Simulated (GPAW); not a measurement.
Two runs on P (puckered monolayer).

The cell holds 4 atoms: 4 P. Cell: a = 4.363 Å, b = 3.278 Å, c = 13.000 Å, α = 90.0°, β = 90.0°, γ = 90.0°. Vacuum lies along c.

```xyz
4
Lattice="4.3628 0.0000 0.0000 0.0000 3.2780 0.0000 0.0000 0.0000 13.0000" Properties=species:S:1:pos:R:3
P     0.3505    0.0000    7.5577
P     1.8308    1.6390    7.5577
P     2.5319    1.6390    5.4423
P     4.0122    0.0000    5.4423
```

The structure was relaxed with LDA. The runs that relaxed it are not among those shown.

The first (GPAW, one-shot HSE06 on LDA, PAW, 6×8×1 mesh, static) moved the gap on the mesh from 0.58 eV to 1.24 eV.

**Question.** What gap does the second give (GPAW, G0W0 on LDA, extrapolated in the cutoff, PAW, 6×8×1 mesh, screening to 80 eV, full frequency, Hilbert transform)?

1.56 eV, that is +0.32 eV from the first. The hybrid holds a fixed share of exchange, while G0W0 computes the screening of this system.

These stock PAW sets were not made for GW.

In the G0W0, extrapolated in the cutoff run levels were corrected at 1 k point alone, so a gap called «on the mesh» is the least over those, and an edge elsewhere would be missed.

Measured cost of this study's runs, whether or not they are used above (GPAW, P, 4 atoms, cutoff 450 eV), all on 16 MPI ranks of Arm Neoverse V2, shared host:

| run | level | k-mesh | bands | screening cutoff | frequencies | wall time |
| --- | --- | --- | --- | --- | --- | --- |
| SCF | LDA | 8×10×1 | – | – | – | 6.1 s |
| states at fixed density | LDA | 6×8×1 | 312 | – | – | 2.5 min |
| hybrid levels | HSE06 on LDA | 6×8×1 | – | – | – | 2.9 s |
| G0W0 | LDA | 6×8×1 | – | 80 eV | full frequency | 4.2 min |

Each time is that of one step. Some steps read the files of earlier runs, which need not all be listed here.

[Paths, hosts, dates, memory and timing lines, banners, echoed tables and standing remarks are left out of the program output.]

[Logs are printed without paths, hosts, clocks, repeated set-up lines and the standing remarks that a program may print on its own settings, such as how far it seeks lower states.]

[Runs of the session that timed out or met a known fault of the program may be left out.]

[Hosts, paths, dates, database ids (printed as entryN), source tags and the programs' standing remarks are cut or masked in the printed files.]
